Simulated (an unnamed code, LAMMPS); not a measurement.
# Forces and charges in liquid 30Gd2O3-70Al2O3 (mol %) at 3000 K (135 atoms), part 2 of 3

Aim: energy, forces, charges and density of states of liquid 30Gd2O3-70Al2O3 (mol %) at 3000 K (135 atoms) at a fixed geometry.

unnamed code; Kohn-Sham DFT, r2SCAN, PAW (set soft_2), plane waves.

The cell: 16 Gd, 38 Al and 81 O. The network of bonds at the start is that of the classical potential that made the cell. Without a Hubbard term or exact exchange, open shells on Gd are likely too delocalised. Only the Γ point is sampled, in a cell whose shortest periodic width is 12 Å. Spin–orbit coupling is left out.

So far. Step 3 (Plane-wave single point): After 79 cycles the residual stands at 3.6e-7.

### 4. Cutoff 300 eV

Level of this step: Kohn-Sham DFT, PBE, PAW (set soft_2), plane waves (unnamed code).

Contents of input.yaml:

```yaml
crystal:
  lattice:
    - [11.9593, 0.0, 0.0]
    - [0.0, 11.9593, 0.0]
    - [0.0, 0.0, 11.9593]
  atoms:
    [... the 135 atom lines of step 3 ...]
magnetization:
  spin_polarized: true
kpoints:
  mp_grid: { grid: [1, 1, 1] }
hamiltonian:
  xc: pbe
scf:
  occupations: { method: fermi_dirac, width: 0.025 }
output:
  forces: true
  stress: true
  populations: true
  dos:
    method: { smearing: { sigma: 0.15 } }
    de: 0.1
    projected: { site_lists: { Al: [Al], Gd: [Gd], O: [O] } }
  eigenvalues: true
basis:
  ecutwfc: "300 eV"
```

Run with:

```sh
dft run input.yaml --threads 4 --pin off --max-ram 8192MiB --backend cpu --events-out ev --progress --plain --runs-dir out
```

Numbers of over 12 decimals in the logs are rounded to 6 here.

The log of the run:

```text
Warning: basis.ecutwfc = 300 eV is below the records' recommended 420 eV, and the density's cutoff is lower with it unless basis.ecutrho_ratio is high enough to keep the records' density cutoff: compare with a run at a higher cutoff
Gd: projections on atomic orbitals take those of the free atom [Kr 4d10] 4f7 5s2 5p6 5d1 6s2, of charge +0.00 (hamiltonian.pseudopotentials.projection_atoms); the dataset's partial waves leave at most 2.5e-4 of an orbital's norm unspanned inside its sphere
Engine: dft, aarch64-unknown-linux-gnu
Pseudopotentials: kind: paw
Pseudopotential: Gd, paw, valence charge 18, recommended cutoff 420 eV (normal), Gd.paw
Pseudopotential: Al, paw, valence charge 3, recommended cutoff 420 eV (normal), Al.paw
Pseudopotential: O, paw, valence charge 6, recommended cutoff 420 eV (normal), O.paw
[... 5 lines on functional and potentials left out ...]
Crystal: 135 atoms, lattice volume = 1710.477 Å³
Basis set: ecut = 300 eV, 20197 PW (Γ), exchange–correlation on 144×144×144 points (8 copies of the dense FFT grid, shifted against one another)
Bands: 635, of which v1, the nominal top of the filled ones, is band 444 counted from 1 (443 counted from 0)
Symmetry: 1 space group operations
Space group: P1 (ITA 1), of the structure as read, at distance tolerance 1.2e-4 Å
Magnetic group: BNS 1.1 (UNI 1), of the structure as read, at distance tolerance 1.2e-4 Å
k-points: 1
[... 7 lines on functional and potentials left out ...]
Initial density: superposition of atomic densities (chi_scale 0.1, normalization cell, long waves of neutral atoms (reshape's long-wave potential 2.28 eV rms, cloud 2.62 Å wide))
Starting moments: Σ|m| = 112 μB on 16 of 135 sites
Starting magnetic order: compensated ferrimagnet; no operation exchanges its spin sublattices
Initial wavefunctions: pseudopotential atomic-orbital guess
Functional: x = pbe(κ = 0.804, μ = 0.219515), c = pbe(β = 0.066725)
SCF iter   1: F=—  HF=-216267.350017 eV  |F-HF|=—  |Δ(HF+E_count)|=         —  Δρ=3.71e-1 (↑3.71e-1 ↓3.71e-1)  dr2=1.29e4  dr2_m=4.40e2  M=-0.277 μB ∫|m|=10.647 μB  β_m=0.02  ethr=3.10e-3  ⟨swp⟩=5.0  Hψ=4529  notcnv=0  defer=266
Mixer restart at iter 1: flushing history
preconditioner: auto → Kerker (q_TF=auto, 2.446 Å⁻¹)  [metal: Δε(μ)=0.009 eV  Ē_g=13.015 eV  σ=0.025 eV  W_gap=0.09  n_scr=436 (ndim 8)  ℏωp=26.3 eV  f_vac=0.007  D(μ)=89.14/eV (n_scr^D=846)]
spin=Collinear: Kerker preconditioning applied to the charge; magnetization (m = ρ↑ − ρ↓) channel mixes plain (no charge-response kernel on spin).
SCF iter   2: F=—  HF=-216029.738252 eV  |F-HF|=—  |Δ(HF+E_count)|=    2.38e2  Δρ=3.51e-1 (↑3.51e-1 ↓3.47e-1)  dr2=1.15e4  dr2_m=3.91e2  M=1.249 μB ∫|m|=12.409 μB  β_m=0.02  ethr=3.10e-3  ⟨swp⟩=2.0  Hψ=2390  notcnv=0  defer=308
Mixer restart at iter 2: flushing history
SCF iter   3: F=—  HF=-215849.420377 eV  |F-HF|=—  |Δ(HF+E_count)|=    1.80e2  Δρ=2.31e-1 (↑2.31e-1 ↓2.03e-1)  dr2=4.16e3  dr2_m=1.96e2  M=8.232 μB ∫|m|=62.686 μB  β_m=0.03  ethr=3.10e-3  ⟨swp⟩=3.0  Hψ=2462  notcnv=0  defer=281
Mixer restart at iter 3: flushing history
SCF iter   4: F=—  HF=-215819.481074 eV  |F-HF|=—  |Δ(HF+E_count)|=    2.99e1  Δρ=1.62e-1 (↑1.62e-1 ↓1.48e-1)  dr2=1.31e3  dr2_m=2.30e2  M=-0.301 μB ∫|m|=95.321 μB  β_m=0.02  ethr=3.10e-3  ⟨swp⟩=3.0  Hψ=2426  notcnv=0  defer=270
Mixer restart at iter 4: flushing history
SCF iter   5: F=—  HF=-215814.062355 eV  |F-HF|=—  |Δ(HF+E_count)|=    5.42e0  Δρ=1.41e-1 (↑1.41e-1 ↓1.35e-1)  dr2=2.75e2  dr2_m=2.66e2  M=0.275 μB ∫|m|=108.235 μB  β_m=0.05  ethr=3.10e-3  ⟨swp⟩=2.0  Hψ=1224  notcnv=0  defer=270
Mixer restart at iter 5: flushing history
[...]
spin-set hold released at iteration 15 (site moments' squared step at or under half its running peak, from the soft ceiling on): the magnetisation degrees of freedom join the quasi-Newton model from the next iteration; the mixer history was flushed
[...]
SCF iter  62: F=—  HF=-215763.397911 eV  |F-HF|=—  |Δ(HF+E_count)|=    1.25e1  Δρ=1.86e-1 (↑1.86e-1 ↓1.86e-1)  dr2=2.76e3  dr2_m=8.42e1  M=16.235 μB ∫|m|=70.474 μB  β_m=0.00  ethr=3.10e-3  ⟨swp⟩=4.0  Hψ=1974  notcnv=0  defer=305
SCF iter  63: F=—  HF=-215746.542829 eV  |F-HF|=—  |Δ(HF+E_count)|=    1.69e1  Δρ=1.73e-1 (↑1.73e-1 ↓1.23e-1)  dr2=9.01e2  dr2_m=2.01e2  M=22.945 μB ∫|m|=81.596 μB  β_m=0.01  ethr=3.10e-3  ⟨swp⟩=2.5  Hψ=1331  notcnv=0  defer=307
SCF iter  64: F=—  HF=-215749.815833 eV  |F-HF|=—  |Δ(HF+E_count)|=    3.27e0  Δρ=1.88e-1 (↑1.88e-1 ↓1.42e-1)  dr2=8.89e2  dr2_m=2.86e2  M=29.243 μB ∫|m|=85.639 μB  β_m=0.08  ethr=3.10e-3  ⟨swp⟩=2.5  Hψ=1494  notcnv=0  defer=302
SCF iter  65: F=—  HF=-215766.707954 eV  |F-HF|=—  |Δ(HF+E_count)|=    1.69e1  Δρ=1.80e-1 (↑1.63e-1 ↓1.80e-1)  dr2=2.55e3  dr2_m=5.79e1  M=21.940 μB ∫|m|=69.656 μB  β_m=0.06  ethr=3.10e-3  ⟨swp⟩=4.5  Hψ=2752  notcnv=0  defer=308
SCF iter  66: F=—  HF=-215761.154744 eV  |F-HF|=—  |Δ(HF+E_count)|=    5.55e0  Δρ=1.72e-1 (↑1.44e-1 ↓1.72e-1)  dr2=1.78e3  dr2_m=1.10e2  M=23.209 μB ∫|m|=76.325 μB  β_m=0.04  ethr=3.10e-3  ⟨swp⟩=4.0  Hψ=2560  notcnv=0  defer=309
SCF iter  67: F=—  HF=-215770.882928 eV  |F-HF|=—  |Δ(HF+E_count)|=    9.73e0  Δρ=1.67e-1 (↑1.67e-1 ↓1.60e-1)  dr2=1.94e3  dr2_m=1.13e2  M=19.512 μB ∫|m|=83.679 μB  β_m=0.01  ethr=3.10e-3  ⟨swp⟩=4.0  Hψ=3059  notcnv=0  defer=319
SCF iter  68: F=—  HF=-215758.190934 eV  |F-HF|=—  |Δ(HF+E_count)|=    1.27e1  Δρ=1.48e-1 (↑1.44e-1 ↓1.48e-1)  dr2=9.63e2  dr2_m=1.81e2  M=24.271 μB ∫|m|=93.627 μB  β_m=0.02  ethr=3.10e-3  ⟨swp⟩=3.5  Hψ=2580  notcnv=0  defer=334
SCF iter  69: F=—  HF=-215761.621242 eV  |F-HF|=—  |Δ(HF+E_count)|=    3.43e0  Δρ=1.29e-1 (↑1.22e-1 ↓1.29e-1)  dr2=5.43e2  dr2_m=1.59e2  M=25.293 μB ∫|m|=96.384 μB  β_m=0.01  ethr=3.10e-3  ⟨swp⟩=2.5  Hψ=958  notcnv=0  defer=335
SCF iter  70: F=—  HF=-215765.924286 eV  |F-HF|=—  |Δ(HF+E_count)|=    4.30e0  Δρ=1.21e-1 (↑1.21e-1 ↓1.21e-1)  dr2=7.98e2  dr2_m=9.81e1  M=18.900 μB ∫|m|=91.578 μB  β_m=0.02  ethr=3.10e-3  ⟨swp⟩=4.0  Hψ=1509  notcnv=0  defer=335
SCF iter  71: F=—  HF=-215774.138999 eV  |F-HF|=—  |Δ(HF+E_count)|=    8.21e0  Δρ=1.28e-1 (↑1.21e-1 ↓1.28e-1)  dr2=9.82e2  dr2_m=8.32e1  M=24.518 μB ∫|m|=91.820 μB  β_m=0.32  ethr=3.10e-3  ⟨swp⟩=2.5  Hψ=1055  notcnv=0  defer=334
Error: SIGTERM received: cancelled by the caller after 71 completed SCF iterations
```

Elapsed: 11 min, on 4 threads of Arm Neoverse N1, shared host; peak memory 3.3 GiB.

Residual by cycle:

cycle, log10 residual and a bar from the least value:
```
        1        4.1 ##############################
        7        2.3 
       14        3.6 #####################
       20        3.7 #######################
       26        3.6 #####################
       33        3.6 ######################
       39        3.1 #############
       46        2.5 #####
       52        3.2 ################
       58        3.6 #####################
       65        3.4 ###################
       71        3.0 ############
```

The run was cut off at its time limit.

After 71 cycles the residual stands at 982.

The program's message: “Error: SIGTERM received: cancelled by the caller after 71 completed SCF iterations”

The SCF had stalled; other mixing or a wider smearing would be the next things to try.

### 5. Functional r2SCAN

The meta-GGA r2SCAN uses the kinetic energy density as well as the density and its gradient.

This step: Kohn-Sham DFT, r2SCAN, PAW (set soft_2), plane waves (unnamed code).

input.yaml: that of step 4 with these lines changed.

```diff
@@ -12,3 +12,3 @@
 hamiltonian:
-  xc: pbe
+  xc: r2scan
 scf:
@@ -24,3 +24 @@
   eigenvalues: true
-basis:
-  ecutwfc: "300 eV"
```

The log of the run:

```text
[...]
Crystal: 135 atoms, lattice volume = 1710.477 Å³
Basis set: ecut = 500 eV, 43507 PW (Γ), exchange–correlation on 360×360×360 points (64 copies of the dense FFT grid, shifted against one another)
Bands: 635, of which v1, the nominal top of the filled ones, is band 444 counted from 1 (443 counted from 0)
Symmetry: 1 space group operations
[...]
k-points: 1
[...]
Starting moments: Σ|m| = 112 μB on 16 of 135 sites
[...]
SCF iter   1: F=—  HF=-216573.999699 eV  |F-HF|=—  |Δ(HF+E_count)|=         —  Δρ=3.66e-1 (↑3.66e-1 ↓3.66e-1)  dr2=1.25e4  dr2_τ=2.67e1  dr2_m=4.26e2  M=0.032 μB ∫|m|=11.691 μB  β_m=0.30  ethr=3.10e-3  ⟨swp⟩=6.0  Hψ=4877  notcnv=0  defer=142
[...]
SCF iter   5: F=—  HF=-216112.770317 eV  |F-HF|=—  |Δ(HF+E_count)|=    8.14e1  Δρ=1.19e-1 (↑1.19e-1 ↓2.67e-2)  dr2=3.99e2  dr2_τ=1.68e0  dr2_m=5.37e1  M=5.678 μB ∫|m|=106.917 μB  β_m=0.30  ethr=3.10e-3  ⟨swp⟩=6.5  Hψ=2905  notcnv=0  defer=363
[...]
spin-set hold released at iteration 5 (site moments contracting): the magnetisation degrees of freedom join the quasi-Newton model from the next iteration; the mixer history was flushed
SCF iter   6: F=—  HF=-216293.536779 eV  |F-HF|=—  |Δ(HF+E_count)|=    1.81e2  Δρ=1.51e-1 (↑9.56e-2 ↓1.51e-1)  dr2=1.02e3  dr2_τ=1.58e0  dr2_m=8.18e1  M=13.884 μB ∫|m|=100.044 μB  β_m=0.30  ethr=3.10e-3  ⟨swp⟩=6.5  Hψ=3303  notcnv=0  defer=312  κ⁻¹=1.0e0(r=1)
SCF iter   7: F=—  HF=-216224.952782 eV  |F-HF|=—  |Δ(HF+E_count)|=    6.86e1  Δρ=1.40e-1 (↑8.24e-2 ↓1.40e-1)  dr2=8.28e2  dr2_τ=1.81e0  dr2_m=6.72e1  M=7.197 μB ∫|m|=99.981 μB  β_m=0.30  ethr=3.10e-3  ⟨swp⟩=6.5  Hψ=2944  notcnv=0  defer=294  κ⁻¹=1.7e-1(r=2)
[...]
SCF iter  21: F=—  HF=-216286.340603 eV  |F-HF|=—  |Δ(HF+E_count)|=   6.35e-2  Δρ=2.32e-3 (↑1.71e-3 ↓2.32e-3)  dr2=2.16e-1  dr2_τ=2.39e-3  dr2_m=4.07e-2  M=0.000 μB ∫|m|=113.280 μB  β_m=0.63  ethr=7.63e-5  ⟨swp⟩=4.5  Hψ=1856  notcnv=0  defer=355  κ⁻¹=7.7e-6(r=8)
[...]
SCF iter  23: F=—  HF=-216286.328655 eV  |F-HF|=—  |Δ(HF+E_count)|=   1.12e-3  Δρ=8.34e-4 (↑8.11e-4 ↓8.34e-4)  dr2=5.09e-2  dr2_τ=4.71e-4  dr2_m=4.14e-3  M=0.000 μB ∫|m|=113.229 μB  β_m=0.30  ethr=1.33e-5  ⟨swp⟩=4.5  Hψ=2113  notcnv=0  defer=358  κ⁻¹=1.5e-5(r=8)
[...]
SCF iter  32: F=—  HF=-216286.329041 eV  |F-HF|=—  |Δ(HF+E_count)|=   1.11e-6  Δρ=2.29e-6 (↑2.09e-6 ↓2.29e-6)  dr2=1.78e-7  dr2_τ=2.41e-9  dr2_m=4.34e-8  M=0.000 μB ∫|m|=113.198 μB  β_m=0.30  ethr=7.30e-11  ⟨swp⟩=3.0  Hψ=1802  notcnv=0  defer=361  κ⁻¹=4.3e-6(r=8)
SCF iter  33: F=-216286.329041 eV  HF=-216286.329041 eV  |F-HF|=5.09e-9  |Δ(HF+E_count)|=   1.80e-8  Δρ=1.19e-6 (↑1.19e-6 ↓1.04e-6)  dr2=5.10e-8  dr2_τ=5.52e-10  dr2_m=1.12e-8  M=0.000 μB ∫|m|=113.198 μB  ethr=1.13e-11  ⟨swp⟩=15.5  Hψ=8843  notcnv=0
SCF 1 converged in 33 iterations: F = -216286.329041 eV  dr2 = 5.10e-8
[...]
this state was not tested for a lower state beside it, because the mixer in use, unlike msr1, does not test its closes by its own steps (another_mixer; see scf.mixing.algorithm and scf.lower_state_search)
SCF converged after 33 iterations
Magnetization: 0.0000 μB (444.0000 up, 444.0000 down)
Absolute magnetization: 113.2161 μB (∫|ρ↑−ρ↓|, with the PAW one-centre terms)
[...]
Per-site moments (μB) at R_I (Å): [(-6.730344, 0.843231), (6.623111, 0.803965), (6.719592, 0.849943), (6.812556, 0.895985), (-6.598541, 0.784187), (6.792111, [...]
Free energy (F): -216286.329041 eV
[...]
Internal energy: -216286.329041 eV  (E = F + TS)
E sigma→0 (E₀):  -216286.329041 eV
Fermi energy:    8.391900 eV
[...]
Σ components = -216286.329041   (vs F -216286.329041, Δ=0.00e0)
--- Forces (eV/Å), atoms counted from 1 ---
  atom   1  Gd    -2.50704466    -1.70185541     3.59755372
  atom   2  Gd    -0.53923729    -3.38318468     2.51084507
  atom   3  Gd     0.59101346    -0.08903738    -1.43857639
  atom   4  Gd     2.57370369     1.84516530     0.70568063
[...]
atom 135  O     -0.67197249     0.23545133     0.64420301
  max |Σ_I F_I| component: 2.35e-4 eV/Å
--- Stress (GPa, compression-positive) ---
        4.277563       2.205086       1.112534
        2.205077       4.880760      -2.542248
        1.112562      -2.542228       1.104668
  P = ⅓ Tr σ = 3.4210 GPa (34.210 kbar)
--- Band table (eV) ---
[...]
--- Löwdin populations: 135 sites ---
  site symbol       q [e]    m [muB]
     0     Gd     16.8491    -6.9976
     1     Gd     16.9258     6.9362
     2     Gd     17.0215     6.9628
[...]
134      O      6.8129     0.0031
  spilling = 0.006191 (of n_electrons = 888.000000)
```

The job ended after 24 min (4 threads; peak memory 6.3 GiB; 1.6 h of CPU time).

The program notes that it cut back its work space to fit the memory limit and the stability of the SCF solution was not settled.

Numbers from this run:

- free energy: -216286.3290 eV
- free energy per atom: -1602.1210 eV/atom
- SCF cycles: 33
- pressure: 3.421 GPa
- r.m.s. force component: 2.574 eV/Å
- longest force: 13.48 eV/Å
- Fermi energy: 8.392 eV
- gap (highest filled to lowest empty level): 1.396 eV
- absolute moment: 113.2 μB
- spilling of the projection: 0.006191

### 6. Dispersion D4

This step: Kohn-Sham DFT, PBE+D4, PAW (set soft_2), plane waves (unnamed code).

input.yaml: that of step 5 with these lines changed.

```diff
@@ -12,3 +12,4 @@
 hamiltonian:
-  xc: r2scan
+  xc: pbe
+  dispersion: d4
 scf:
@@ -20,3 +21,3 @@
   dos:
-    method: { smearing: { sigma: 0.15 } }
+    method: { smearing: { sigma: 0.08 } }
     de: 0.1
```

The log of the run:

```text
Gd: projections on atomic orbitals take those of the free atom [Kr 4d10] 4f7 5s2 5p6 5d1 6s2, of charge +0.00 (hamiltonian.pseudopotentials.projection_atoms); the dataset's partial waves leave at most 2.5e-4 of an orbital's norm unspanned inside its sphere
Engine: dft, aarch64-unknown-linux-gnu
Pseudopotentials: kind: paw
Pseudopotential: Gd, paw, valence charge 18, recommended cutoff 420 eV (normal), Gd.paw
Pseudopotential: Al, paw, valence charge 3, recommended cutoff 420 eV (normal), Al.paw
Pseudopotential: O, paw, valence charge 6, recommended cutoff 420 eV (normal), O.paw
[... 5 lines on functional and potentials left out ...]
Crystal: 135 atoms, lattice volume = 1710.477 Å³
Basis set: ecut = 420 eV, 33371 PW (Γ), exchange–correlation on 160×160×160 points (8 copies of the dense FFT grid, shifted against one another)
Bands: 635, of which v1, the nominal top of the filled ones, is band 444 counted from 1 (443 counted from 0)
Symmetry: 1 space group operations
Space group: P1 (ITA 1), of the structure as read, at distance tolerance 1.2e-4 Å
Magnetic group: BNS 1.1 (UNI 1), of the structure as read, at distance tolerance 1.2e-4 Å
k-points: 1
[... 7 lines on functional and potentials left out ...]
Initial density: superposition of atomic densities (chi_scale 0.1, normalization cell, long waves of neutral atoms (reshape's long-wave potential 2.28 eV rms, cloud 2.62 Å wide))
Starting moments: Σ|m| = 112 μB on 16 of 135 sites
Starting magnetic order: compensated ferrimagnet; no operation exchanges its spin sublattices
Initial wavefunctions: pseudopotential atomic-orbital guess
Functional: x = pbe(κ = 0.804, μ = 0.219515), c = pbe(β = 0.066725)
SCF iter   1: F=—  HF=-216329.607899 eV  |F-HF|=—  |Δ(HF+E_count)|=         —  Δρ=3.71e-1 (↑3.71e-1 ↓3.71e-1)  dr2=1.28e4  dr2_m=4.40e2  M=-0.275 μB ∫|m|=10.476 μB  β_m=0.02  ethr=3.10e-3  ⟨swp⟩=6.0  Hψ=4855  notcnv=0  defer=128
Mixer restart at iter 1: flushing history
preconditioner: auto → Kerker (q_TF=auto, 2.446 Å⁻¹)  [metal: Δε(μ)=0.009 eV  Ē_g=13.005 eV  σ=0.025 eV  W_gap=0.09  n_scr=436 (ndim 8)  ℏωp=26.3 eV  f_vac=0.007  D(μ)=88.62/eV (n_scr^D=798)]
spin=Collinear: Kerker preconditioning applied to the charge; magnetization (m = ρ↑ − ρ↓) channel mixes plain (no charge-response kernel on spin).
SCF iter   2: F=—  HF=-216088.444266 eV  |F-HF|=—  |Δ(HF+E_count)|=    2.41e2  Δρ=3.50e-1 (↑3.50e-1 ↓3.45e-1)  dr2=1.15e4  dr2_m=3.88e2  M=1.408 μB ∫|m|=12.636 μB  β_m=0.02  ethr=3.10e-3  ⟨swp⟩=2.5  Hψ=2391  notcnv=0  defer=308
Mixer restart at iter 2: flushing history
SCF iter   3: F=—  HF=-215913.147711 eV  |F-HF|=—  |Δ(HF+E_count)|=    1.75e2  Δρ=2.26e-1 (↑2.26e-1 ↓1.96e-1)  dr2=3.76e3  dr2_m=2.09e2  M=7.972 μB ∫|m|=67.262 μB  β_m=0.03  ethr=3.10e-3  ⟨swp⟩=3.0  Hψ=2493  notcnv=0  defer=278
Mixer restart at iter 3: flushing history
SCF iter   4: F=—  HF=-215888.786610 eV  |F-HF|=—  |Δ(HF+E_count)|=    2.44e1  Δρ=1.61e-1 (↑1.61e-1 ↓1.39e-1)  dr2=1.24e3  dr2_m=2.18e2  M=1.210 μB ∫|m|=95.202 μB  β_m=0.02  ethr=3.10e-3  ⟨swp⟩=4.0  Hψ=2464  notcnv=0  defer=275
Mixer restart at iter 4: flushing history
SCF iter   5: F=—  HF=-215883.292314 eV  |F-HF|=—  |Δ(HF+E_count)|=    5.49e0  Δρ=1.42e-1 (↑1.42e-1 ↓1.37e-1)  dr2=2.84e2  dr2_m=2.71e2  M=1.676 μB ∫|m|=108.608 μB  β_m=0.03  ethr=3.10e-3  ⟨swp⟩=2.5  Hψ=1242  notcnv=0  defer=270
Mixer restart at iter 5: flushing history
[...]
spin-set hold released at iteration 17 (site moments' squared step at or under half its running peak, from the soft ceiling on): the magnetisation degrees of freedom join the quasi-Newton model from the next iteration; the mixer history was flushed
[...]
SCF iter  26: F=—  HF=-215948.063348 eV  |F-HF|=—  |Δ(HF+E_count)|=    1.03e2  Δρ=2.26e-1 (↑2.26e-1 ↓1.77e-1)  dr2=3.61e3  dr2_m=7.54e1  M=14.001 μB ∫|m|=69.998 μB  β_m=0.15  ethr=3.10e-3  ⟨swp⟩=18.5  Hψ=10573  notcnv=0  defer=337
SCF iter  27: F=—  HF=-215879.824413 eV  |F-HF|=—  |Δ(HF+E_count)|=    6.82e1  Δρ=2.31e-1 (↑2.31e-1 ↓1.79e-1)  dr2=3.41e3  dr2_m=1.35e2  M=27.880 μB ∫|m|=70.657 μB  β_m=0.10  ethr=3.10e-3  ⟨swp⟩=10.0  Hψ=2724  notcnv=0  defer=352
SCF iter  28: F=—  HF=-215855.670145 eV  |F-HF|=—  |Δ(HF+E_count)|=    2.42e1  Δρ=1.72e-1 (↑1.72e-1 ↓1.64e-1)  dr2=2.31e3  dr2_m=9.08e1  M=17.931 μB ∫|m|=79.873 μB  β_m=0.19  ethr=3.10e-3  ⟨swp⟩=10.0  Hψ=3230  notcnv=0  defer=347
SCF iter  29: F=—  HF=-215928.995061 eV  |F-HF|=—  |Δ(HF+E_count)|=    7.33e1  Δρ=2.53e-1 (↑2.53e-1 ↓1.83e-1)  dr2=4.49e3  dr2_m=1.01e2  M=16.636 μB ∫|m|=61.612 μB  β_m=0.09  ethr=3.10e-3  ⟨swp⟩=13.0  Hψ=5288  notcnv=0  defer=347
SCF iter  30: F=—  HF=-215924.432688 eV  |F-HF|=—  |Δ(HF+E_count)|=    4.56e0  Δρ=2.02e-1 (↑1.97e-1 ↓2.02e-1)  dr2=3.57e3  dr2_m=6.04e1  M=5.559 μB ∫|m|=66.573 μB  β_m=0.11  ethr=3.10e-3  ⟨swp⟩=6.0  Hψ=2599  notcnv=0  defer=368
SCF iter  31: F=—  HF=-215888.023719 eV  |F-HF|=—  |Δ(HF+E_count)|=    3.64e1  Δρ=2.28e-1 (↑2.28e-1 ↓1.78e-1)  dr2=3.29e3  dr2_m=1.20e2  M=14.000 μB ∫|m|=67.746 μB  β_m=0.07  ethr=3.10e-3  ⟨swp⟩=18.5  Hψ=6310  notcnv=1  defer=366
SCF iter  32: F=—  HF=-215828.303183 eV  |F-HF|=—  |Δ(HF+E_count)|=    5.97e1  Δρ=1.50e-1 (↑1.17e-1 ↓1.50e-1)  dr2=9.90e2  dr2_m=1.26e2  M=20.122 μB ∫|m|=88.302 μB  β_m=0.07  ethr=3.10e-3  ⟨swp⟩=17.5  Hψ=4513  notcnv=0  defer=351
SCF iter  33: F=—  HF=-215858.768064 eV  |F-HF|=—  |Δ(HF+E_count)|=    3.05e1  Δρ=1.71e-1 (↑1.71e-1 ↓1.65e-1)  dr2=1.81e3  dr2_m=1.48e2  M=25.194 μB ∫|m|=85.955 μB  β_m=0.02  ethr=3.10e-3  ⟨swp⟩=14.0  Hψ=5402  notcnv=0  defer=333
SCF iter  34: F=—  HF=-215860.732621 eV  |F-HF|=—  |Δ(HF+E_count)|=    1.96e0  Δρ=1.86e-1 (↑1.86e-1 ↓1.51e-1)  dr2=2.30e3  dr2_m=9.82e1  M=14.231 μB ∫|m|=81.591 μB  β_m=0.04  ethr=3.10e-3  ⟨swp⟩=6.0  Hψ=2047  notcnv=0  defer=344
SCF iter  35: F=—  HF=-215834.196353 eV  |F-HF|=—  |Δ(HF+E_count)|=    2.65e1  Δρ=1.51e-1 (↑1.51e-1 ↓1.38e-1)  dr2=1.08e3  dr2_m=1.62e2  M=19.134 μB ∫|m|=92.381 μB  β_m=0.06  ethr=3.10e-3  ⟨swp⟩=7.5  Hψ=3020  notcnv=0  defer=335
Error: SIGTERM received: cancelled by the caller after 35 completed SCF iterations
```

Run time: 11 min. Hardware: 4 threads; peak memory 5 GiB.

Residual by cycle:

cycle, log10 residual and a bar from the least value:
```
        1        4.1 ##############################
        4        3.1 #############
        7        2.3 
       10        3.1 ##############
       13        3.5 #####################
       16        3.3 #################
       20        3.7 #######################
       23        3.3 #################
       26        3.6 #####################
       29        3.7 #######################
       32        3.0 ############
       35        3.0 ############
```

The run was cut off at its time limit.

After 35 cycles the residual stands at 1080.

The program's message: “Error: SIGTERM received: cancelled by the caller after 35 completed SCF iterations”

The SCF had stalled; other mixing or a wider smearing would be the next things to try.

(Part 2 of 3 ends here.)

[Logs are printed without paths, hosts, clocks, repeated set-up lines and the standing remarks that a program may print on its own settings, such as how far it seeks lower states.]

[Hosts, paths, dates, database ids (printed as entryN), source tags and the programs' standing remarks are cut or masked in the printed files.]
